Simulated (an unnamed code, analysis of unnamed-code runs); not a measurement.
**monolayer InSe with Se_In**

We look for the structure, spin, formation energy and gap states of neutral Se_In in monolayer InSe. Model: a cell of 36 host atoms with 1 In taken out and 1 Se put in.

Calculated with the unnamed code; plane-wave PAW DFT, PBEsol and LDA; supercells relaxed in a periodic cell with vacuum, the primitive cell and the final single points with the Coulomb interaction cut along the normal.

This is a report of a sequence of runs, with most program output left out.

### 1. Starting point

The cell holds 36 atoms: 17 In and 19 Se. Its edges and angles: a = 11.988 Å, b = 11.988 Å, c = 38.000 Å, α = 90.0°, β = 90.0°, γ = 120.0°. It derives from InSe (InSe monolayer (from P-6m2)), repeated 3×3×1. Vacuum lies along c. Nearest the centre at fractional (0.333, 0.333, 0.464): Se18 at 0.00 Å, Se4 at 2.64 Å, Se8 at 2.64 Å, Se20 at 2.64 Å, In17 at 2.77 Å, In2 at 4.00 Å, In14 at 4.00 Å, In6 at 4.00 Å.

As a file:

```xyz
36
Lattice="11.9882 0.0000 0.0000 -5.9941 10.3821 0.0000 0.0000 0.0000 38.0000" Properties=species:S:1:pos:R:3
In    0.0000    0.0000   20.3867
In    0.0000    0.0000   17.6133
Se    1.9980    1.1536   21.6698
Se    1.9980    1.1536   16.3302
In   -1.9980    3.4607   20.3867
In   -1.9980    3.4607   17.6133
Se    0.0000    4.6143   21.6698
Se    0.0000    4.6143   16.3302
In   -3.9961    6.9214   20.3867
In   -3.9961    6.9214   17.6133
Se   -1.9980    8.0750   21.6698
Se   -1.9980    8.0750   16.3302
In    3.9961    0.0000   20.3867
In    3.9961    0.0000   17.6133
Se    5.9941    1.1536   21.6698
Se    5.9941    1.1536   16.3302
In    1.9980    3.4607   20.3867
Se    1.9980    3.4607   17.6133
Se    3.9961    4.6143   21.6698
Se    3.9961    4.6143   16.3302
In    0.0000    6.9214   20.3867
In    0.0000    6.9214   17.6133
Se    1.9980    8.0750   21.6698
Se    1.9980    8.0750   16.3302
In    7.9921    0.0000   20.3867
In    7.9921    0.0000   17.6133
Se    9.9902    1.1536   21.6698
Se    9.9902    1.1536   16.3302
In    5.9941    3.4607   20.3867
In    5.9941    3.4607   17.6133
Se    7.9921    4.6143   21.6698
Se    7.9921    4.6143   16.3302
In    3.9961    6.9214   20.3867
In    3.9961    6.9214   17.6133
Se    5.9941    8.0750   21.6698
Se    5.9941    8.0750   16.3302
```

The cell's shortest repeat is 12.0 Å.

### 2. The perfect sheet

One layer is cut from the bulk crystal and relaxed, atoms and in-plane cell, with the Coulomb interaction cut along the normal so that the layer doesn't feel its images.

Contents of cell/input.yaml:

```yaml
crystal:
  lattice:
    - [4.047329, 0.0, 0.0]
    - [-2.023665, 3.50509, 0.0]
    - [0.0, 0.0, 29.307875]
  atoms:
    - { symbol: In, position: [0.0, 0.0, 0.5476703] }
    - { symbol: In, position: [0.0, 0.0, 0.4523297] }
    - { symbol: Se, position: [0.6666667, 0.3333333, 0.5905537] }
    - { symbol: Se, position: [0.6666667, 0.3333333, 0.4094463] }
  periodic: [true, true, false]
basis:
  ecutwfc: 420
  xc_grid: 2
hamiltonian:
  xc: pbesol
  pseudopotentials: { kind: paw, paw: { folder: soft_1 }, xc_functional: pbe }
kpoints:
  mp_grid: { grid: [9, 9, 1] }
scf:
  occupations: { method: fermi_dirac, width: 0.02 }
  max_iter: 60
relax:
  f_tol: 0.005
  max_steps: 60
  cell: {}
output:
  forces: true
checkpoint:
  write: "../cell.run"
  compress: false
  write_wavefunctions: false
  write_every: 100000
```

On the command line:

```console
$ dft run input.yaml --threads 32 --pin off --max-ram 84787MiB --backend cuda --events-out ev --progress --plain --runs-dir out --max-vram 78GiB
```

It took 4.4 s on 1 × NVIDIA GB200 with 32 threads of Arm Neoverse V2, shared host; peak memory 1.1 GiB.

The in-plane vectors went from 4.047 and 4.047 Å, as in the bulk, to 3.996 and 3.996 Å; the layer is 5.34 Å thick between its outer atoms.

### 3. Does the sheet stay flat and symmetric?

The defect-free supercell is relaxed from atoms displaced by 0.08 Å at random. A buckling or a charge-density wave of the sheet itself would otherwise be counted to the defect.

Contents of pristine.relax/input.yaml:

```yaml
crystal:
  lattice:
    - [11.9881958849, 8.551e-07, 0.0]
    - [-5.9940986829, 10.3820817543, 0.0]
    - [0.0, 0.0, 17.0]
  atoms:
    - { symbol: In, position: [0.0, 0.0, 0.5815685573] }
    - { symbol: In, position: [0.0, 0.0, 0.4184314427] }
    - { symbol: Se, position: [0.2222222222, 0.1111111111, 0.6570466163] }
    - { symbol: Se, position: [0.2222222222, 0.1111111111, 0.3429533837] }
[... 26 atom lines left out ...]
    - { symbol: Se, position: [0.8888888889, 0.4444444444, 0.6570466163] }
    - { symbol: Se, position: [0.8888888889, 0.4444444444, 0.3429533837] }
    - { symbol: In, position: [0.6666666667, 0.6666666667, 0.5815685573] }
    - { symbol: In, position: [0.6666666667, 0.6666666667, 0.4184314427] }
    - { symbol: Se, position: [0.8888888889, 0.7777777778, 0.6570466163] }
    - { symbol: Se, position: [0.8888888889, 0.7777777778, 0.3429533837] }
basis:
  ecutwfc: 420
  xc_grid: 2
hamiltonian:
  xc: pbesol
  pseudopotentials: { kind: paw, paw: { folder: soft_1 }, xc_functional: pbe }
kpoints:
  mp_grid: { grid: [2, 2, 1] }
scf:
  occupations: { method: fermi_dirac, width: 0.01 }
  max_iter: 60
output:
  forces: true
relax:
  f_tol: 0.015
  max_steps: 100
  random_displacement: { amplitude: 0.08, seed: 846 }
```

Wall time 4.7 s (1 × NVIDIA GB200 with 32 threads); peak memory 1.5 GiB.

A first try of the k-points missed the dense mesh's energy by 90 meV an atom, so the mesh was refined. At a 2×2×1 Γ-centred mesh the symmetric supercell lies within 2 meV an atom of the primitive cell's dense mesh.

It returns to the energy of the symmetric cell, so the symmetric sheet is kept as the host.

### 4. Band edges against the vacuum level

With the interaction cut along the normal, the potential far from the sheet is the zero of energy, so band edges and defect states of different cells share one scale, as long as a cell has no dipole along the normal.

Contents of host/input.yaml:

```yaml
crystal:
  lattice:
    - [3.996065295, 2.85e-07, 0.0]
    - [-1.9980328943, 3.4606939181, 0.0]
    - [0.0, 0.0, 38.0]
  atoms:
    - { symbol: In, position: [0.0, 0.0, 0.5364911967] }
    - { symbol: In, position: [0.0, 0.0, 0.4635088033] }
    - { symbol: Se, position: [0.6666666667, 0.3333333333, 0.5702576967] }
    - { symbol: Se, position: [0.6666666667, 0.3333333333, 0.4297423033] }
  periodic: [true, true, false]
basis:
  ecutwfc: 420
  xc_grid: 2
hamiltonian:
  xc: pbesol
  pseudopotentials: { kind: paw, paw: { folder: soft_1 }, xc_functional: pbe }
kpoints:
  mp_grid: { grid: [6, 6, 1] }
  band_path: { path: [VBM, CBM], npoints: 1 }
scf:
  occupations: { method: fixed }
  max_iter: 60
output:
  forces: true
  eigenvalues: true
  write_potential: true
  volumetric_format: npy
```

Run time: 2.6 s. Hardware: 1 × NVIDIA GB200 with 32 threads; peak memory 1.4 GiB; 9.7 s of CPU time.

No search for the edges ended, so they are those of this mesh alone, and the true gap can be smaller. The valence top lies 6.00 eV and the conduction bottom 4.36 eV below the vacuum level: a gap of 1.65 eV.

### 5. Relaxing the neutral defect

Atoms start from random displacements, so no symmetry is imposed. The relaxation runs in a plain periodic cell, 19 Å high against 38 Å with the cut-off, with 14 Å between the perfect sheet and its image; that is cheaper, but a defect with a dipole feels the field of its images there. Several total moments are run in turn (0 without spin polarisation, the others held), because an open shell can settle in more than one spin state.

Contents of q0_M1.relax/input.yaml:

```yaml
crystal:
  lattice:
    - [11.98819588, 8.6e-07, 0.0]
    - [-5.99409868, 10.38208175, 0.0]
    - [0.0, 0.0, 19.0]
  atoms:
    - { symbol: In, position: [0.0, 0.0, 0.57298239] }
    - { symbol: In, position: [0.0, 0.0, 0.42701761] }
    - { symbol: Se, position: [0.22222222, 0.11111111, 0.64051539] }
    - { symbol: Se, position: [0.22222222, 0.11111111, 0.35948461] }
    - { symbol: In, position: [0.0, 0.33333333, 0.57298239] }
    - { symbol: In, position: [0.0, 0.33333333, 0.42701761] }
    - { symbol: Se, position: [0.22222222, 0.44444444, 0.64051539] }
    - { symbol: Se, position: [0.22222222, 0.44444444, 0.35948461] }
    - { symbol: In, position: [0.0, 0.66666667, 0.57298239] }
    - { symbol: In, position: [0.0, 0.66666667, 0.42701761] }
    - { symbol: Se, position: [0.22222222, 0.77777778, 0.64051539] }
    - { symbol: Se, position: [0.22222222, 0.77777778, 0.35948461] }
    - { symbol: In, position: [0.33333333, 0.0, 0.57298239] }
    - { symbol: In, position: [0.33333333, 0.0, 0.42701761] }
    - { symbol: Se, position: [0.55555556, 0.11111111, 0.64051539] }
    - { symbol: Se, position: [0.55555556, 0.11111111, 0.35948461] }
    - { symbol: In, position: [0.33333333, 0.33333333, 0.57298239] }
    - { symbol: Se, position: [0.33333333, 0.33333333, 0.42701761] }
    - { symbol: Se, position: [0.55555556, 0.44444444, 0.64051539] }
    - { symbol: Se, position: [0.55555556, 0.44444444, 0.35948461] }
    - { symbol: In, position: [0.33333333, 0.66666667, 0.57298239] }
    - { symbol: In, position: [0.33333333, 0.66666667, 0.42701761] }
    - { symbol: Se, position: [0.55555556, 0.77777778, 0.64051539] }
    - { symbol: Se, position: [0.55555556, 0.77777778, 0.35948461] }
    - { symbol: In, position: [0.66666667, 0.0, 0.57298239] }
    - { symbol: In, position: [0.66666667, 0.0, 0.42701761] }
    - { symbol: Se, position: [0.88888889, 0.11111111, 0.64051539] }
    - { symbol: Se, position: [0.88888889, 0.11111111, 0.35948461] }
    - { symbol: In, position: [0.66666667, 0.33333333, 0.57298239] }
    - { symbol: In, position: [0.66666667, 0.33333333, 0.42701761] }
    - { symbol: Se, position: [0.88888889, 0.44444444, 0.64051539] }
    - { symbol: Se, position: [0.88888889, 0.44444444, 0.35948461] }
    - { symbol: In, position: [0.66666667, 0.66666667, 0.57298239] }
    - { symbol: In, position: [0.66666667, 0.66666667, 0.42701761] }
    - { symbol: Se, position: [0.88888889, 0.77777778, 0.64051539] }
    - { symbol: Se, position: [0.88888889, 0.77777778, 0.35948461] }
basis:
  ecutwfc: 420
  xc_grid: 2
hamiltonian:
  xc: pbesol
  pseudopotentials: { kind: paw, paw: { folder: soft_1 }, xc_functional: pbe }
kpoints:
  mp_grid: { grid: [2, 2, 1] }
magnetization:
  spin_polarized: true
  initial_magnetization: 1
  spin_locking: { lock_magnetization: hard }
scf:
  occupations: { method: fixed }
  max_iter: 60
output:
  forces: true
relax:
  f_tol: 0.03
  max_steps: 80
  random_displacement: { amplitude: 0.05, seed: 796 }
```

Wall time 15 s (1 × NVIDIA GB200 with 32 threads); peak memory 2 GiB; 77 s of CPU time.

In the next tables energies count from the displaced start, and moves from the positions in the input.

Step by step:

```tsv
step	energy less that of the first step (eV)	largest force component (eV/Å)
1	0.0000	0.9468
2	-0.2512	0.9457
3	-0.5970	0.3031
4	-0.6542	0.0895
5	-0.6633	0.0400
6	-0.6661	0.0367
7	-0.6665	0.0211
```

The atoms that moved most (Å, from the sites as typed, ahead of the random displacement, the mean shift of all atoms taken out):

```tsv
atom	dx	dy	dz	length
Se18	0.002	0.441	-0.080	0.448
Se20	0.233	0.008	0.112	0.259
Se8	-0.236	0.008	0.101	0.257
In30	0.131	-0.106	0.099	0.196
In6	-0.129	-0.104	0.092	0.190
Se3	0.001	0.072	-0.157	0.173
In17	0.003	0.071	-0.152	0.168
In29	0.056	-0.044	0.076	0.105
```

Final coordinates:

```xyz
36
Lattice="11.9882 0.0000 0.0000 -5.9941 10.3821 0.0000 0.0000 0.0000 19.0000" Properties=species:S:1:pos:R:3
In   -0.0168   -0.0142   10.8342
In    0.0364    0.0086    8.0670
Se    2.0015    1.2213   12.0181
Se    2.0005    1.1092    6.7819
In   -2.0499    3.4117   10.9638
In   -2.1241    3.3528    8.2108
Se    0.0150    4.6015   12.0971
Se   -0.2330    4.6183    6.9361
In   -3.9935    6.9082   10.8908
In   -3.9926    6.9027    8.1071
Se   -2.0198    8.0940   12.1862
Se   -2.0180    8.0693    6.8073
In    4.0184   -0.0156   10.8348
In    3.9635    0.0078    8.0668
Se    5.9907    1.0946   12.2105
Se    6.0304    1.1104    6.8406
In    2.0039    3.5280   10.7399
Se    2.0030    3.8974    8.0383
Se    3.9886    4.6028   12.1003
Se    4.2326    4.6186    6.9473
In   -0.0167    6.9561   10.9016
In   -0.0498    6.9495    8.1415
Se    2.0005    8.0424   12.2096
Se    2.0002    7.9880    6.8389
In    7.9950   -0.0405   10.9108
In    7.9944   -0.0885    8.1274
Se    9.9990    1.0951   12.2081
Se    9.9571    1.1102    6.8398
In    6.0532    3.4122   10.9681
In    6.1279    3.3503    8.2179
Se    7.9974    4.6355   12.2573
Se    7.9929    4.5870    6.8341
In    4.0199    6.9576   10.9050
In    4.0509    6.9537    8.1461
Se    6.0233    8.0956   12.1887
Se    6.0195    8.0689    6.8088
```

The atoms nearest to the centre after the run:

```tsv
atom	distance (Å)
Se18	0.443
In17	2.627
Se4	2.702
Se20	2.774
Se8	2.775
In2	3.971
In14	3.973
In22	4.045
In34	4.052
```

All neutral relaxations:

```tsv
moment (μB)	filling	outcome	structures computed	largest displacement from the input (Å)	added thickness (Å)	time
1	fixed	converged	7	0.45	0.14	15 s
3	smeared	converged	6	0.50	0.08	11 s
```

With the common shift of the atoms taken out, the largest displacement is 0.45 Å, and the sheet with its defect is 0.14 Å thicker than the perfect one.

### 6. Energies and states on the vacuum scale

Single points with the cut-off give energies without the images along the normal, and levels against the vacuum; the images in the plane remain.

The cell differs from the one that the last finished run ended in (c 19.000 → 38.000 Å).

Contents of q0_M1.point.pbesol/input.yaml:

```yaml
crystal:
  lattice:
    - [11.98819588, 8.6e-07, 0.0]
    - [-5.99409868, 10.38208175, 0.0]
    - [0.0, 0.0, 38.0]
  atoms:
    - { symbol: In, position: [-0.0020862, -0.00137423, 0.53511005] }
    - { symbol: In, position: [0.00344645, 0.00083305, 0.46228878] }
[... 1 atom line left out ...]
    - { symbol: Se, position: [0.22029198, 0.10684474, 0.42846968] }
[... 3 atom lines left out ...]
    - { symbol: Se, position: [0.20298053, 0.44482624, 0.4325306] }
[... 8 atom lines left out ...]
    - { symbol: In, position: [0.33707381, 0.33981856, 0.53262895] }
    - { symbol: Se, position: [0.35478392, 0.37540089, 0.46153617] }
[... 1 atom line left out ...]
    - { symbol: Se, position: [0.57549218, 0.4448598, 0.43282373] }
[... 15 atom lines left out ...]
    - { symbol: Se, position: [0.89070933, 0.77718996, 0.42918243] }
  periodic: [true, true, false]
basis:
  ecutwfc: 420
  xc_grid: 2
hamiltonian:
  xc: pbesol
  pseudopotentials: { kind: paw, paw: { folder: soft_1 }, xc_functional: pbe }
kpoints:
  mp_grid: { grid: [2, 2, 1] }
magnetization:
  spin_polarized: true
  initial_magnetization: 1
  spin_locking: { lock_magnetization: hard }
scf:
  occupations: { method: fixed }
  max_iter: 60
output:
  forces: true
  eigenvalues: true
  eigenstates: { localisation: true }
  populations: true
  band_densities: [{ bands: [v1, v1] }, { bands: [c1, c1] }]
  dos: { e_range: [-4, 4], de: 0.05, method: smearing }
  write_density: true
  write_potential: true
  volumetric_format: npy
checkpoint:
  write: "../q0_M1.point.pbesol.run"
  compress: false
  write_wavefunctions: false
  write_every: 100000
```

It took 16 s on 1 × NVIDIA GB200 with 32 threads; peak memory 6.8 GiB; 3 min of CPU time.

With the cut-off the largest force on the relaxed structure is 0.021 eV/Å, so the structure stays at rest.

From eigenstates.tsv, first k-point; energies on the run's zero. The participation number counts the atoms that a state is spread over, of 36; bands count from 0.

```tsv
spin	band	energy (eV)	occupation	participation	largest share on	share
down	256	-6.370	1.00	22.3	Se24	0.11
down	257	-6.331	1.00	22.4	Se35	0.07
down	258	-6.311	1.00	22.0	Se28	0.07
down	259	-6.271	1.00	19.0	Se4	0.14
down	260	-6.095	1.00	27.3	Se11	0.06
down	261	-5.966	1.00	9.2	Se8	0.18
down	262	-5.216	0.00	4.3	Se4	0.38
down	263	-4.236	0.00	32.8	Se28	0.04
down	264	-4.078	0.00	6.0	Se18	0.29
down	265	-3.860	0.00	12.1	In17	0.19
down	266	-3.607	0.00	21.5	In25	0.08
up	257	-6.338	1.00	22.4	Se20	0.07
up	258	-6.319	1.00	21.4	Se28	0.08
up	259	-6.310	1.00	21.2	Se4	0.12
up	260	-6.123	1.00	19.1	Se8	0.09
up	261	-6.090	1.00	20.0	Se18	0.10
up	262	-5.630	1.00	5.6	Se4	0.29
up	263	-4.245	0.00	32.8	Se28	0.04
up	264	-4.171	0.00	5.6	Se18	0.30
up	265	-3.894	0.00	11.4	In17	0.20
up	266	-3.613	0.00	20.7	In25	0.08
up	267	-3.549	0.00	22.0	In25	0.10
```

Under PBEsol at the first k-point of a 2×2×1 Γ-centred mesh, the highest filled state is spin up, spread over 6 of 36 atoms, and the lowest empty one, 0.41 eV above it, is spin down, spread over 4 of 36 atoms.

The largest moments in the atoms' spheres: Se4 0.25, Se18 0.21, Se8 0.05, Se20 0.05, Se32 0.02, Se3 0.01 μB.

Formation energy from total energies, with In (body-centred tetragonal) and Se (trigonal (grey) selenium) as references:

```tsv
total moment (μB)	formation energy (eV)
1	2.50
3	3.04
```

At the limits that the elements set: 3.44 eV (In-rich) and 1.56 eV (Se-rich); other compounds of these elements are not counted.

Levels in the gap that spread over about a quarter of the atoms at most (wider ones, and those within about 0.1 eV of an edge, are left out):

```tsv
spin	occupation	above the perfect sheet's valence top (eV)	atoms it spreads over
down	0.00	0.79	4.3
up	1.00	0.37	5.6
```

### 7. The same structures under LDA

LDA on the structures relaxed with PBEsol shows how much of the energy belongs to the functional at a fixed structure; lattice and atoms are not at rest under it.

q0_M1.point.lda/input.yaml, as its differences from q0_M1.point.pbesol/input.yaml of step 6:

```diff
@@ -24,3 +24,3 @@
 hamiltonian:
-  xc: pbesol
+  xc: lda
   pseudopotentials: { kind: paw, paw: { folder: soft_1 }, xc_functional: pbe }
@@ -38,11 +38,4 @@
   eigenvalues: true
-  eigenstates: { localisation: true }
-  populations: true
-  band_densities: [{ bands: [v1, v1] }, { bands: [c1, c1] }]
-  dos: { e_range: [-4, 4], de: 0.05, method: smearing }
-  write_density: true
-  write_potential: true
-  volumetric_format: npy
 checkpoint:
-  write: "../q0_M1.point.pbesol.run"
+  write: "../q0_M1.point.lda.run"
   compress: false
```

Elapsed: 13 s, on 1 × NVIDIA GB200 with 32 threads; peak memory 2.2 GiB.

Formation energy from total energies, with In (body-centred tetragonal) and Se (trigonal (grey) selenium) as references:

```tsv
total moment (μB)	formation energy (eV)
1	2.53
3	3.20
```

At the limits that the elements set: 3.39 eV (In-rich) and 1.66 eV (Se-rich); other compounds of these elements are not counted.

Against PBEsol the formation energy goes from 2.50 to 2.53 eV.

### 8. What came out

| Item | Value |
| --- | --- |
| valence top of the perfect sheet below vacuum | 6.00 eV |
| gap of the perfect sheet (PBEsol), on this mesh alone | 1.65 eV |
| largest displacement, common shift taken out | 0.45 Å |
| atoms nearest to the centre | Se 0.44, In 2.63, Se 2.70, Se 2.77, Se 2.78, In 3.97, In 3.97 Å |
| formation energy, elements as references (PBEsol) | 2.50 eV |
| formation energy, elements as references (LDA) | 2.53 eV |
| moment of the lowest state among those obtained | 1 μB |
| levels over 0.1 eV inside the gap, on about a quarter of the atoms or fewer | 2 |

**Reading.** Under PBEsol the neutral defect costs 2.50 eV against the perfect sheet and the elements' reference phases, lowest with the moment held at 1 μB; the state with 3 μB lies 0.54 eV higher. The two ended in unlike structures (atoms up to 0.7 Å apart), and neither moment was tried on the other's structure, so this difference is not that of the spin alone. 2 localised Kohn–Sham levels lie inside the gap, counting those on about a quarter of the atoms or fewer and clear of the band edges; the highest filled one is 0.37 eV above the valence top; the lowest empty one is 0.86 eV below the conduction bottom. Across PBEsol and LDA the formation energy spans 0.03 eV on one structure. Keep in mind: the images lie 12.0 Å apart in the plane; semilocal functionals make the gap too small and spread bound carriers; Kohn–Sham levels are not transition levels, and excitons, strong in sheets, are left out; a free-standing sheet, no substrate.

[Logs are printed without paths, hosts, clocks, repeated set-up lines and the standing remarks that a program may print on its own settings, such as how far it seeks lower states.]

[Hosts, paths, dates, database ids (printed as entryN), source tags and the programs' standing remarks are cut or masked in the printed files.]

[Maps of the electrostatic potential energy from the unnamed code leave out the sawtooth potential of an applied field or a dipole correction, so their vacuum need not be flat.]
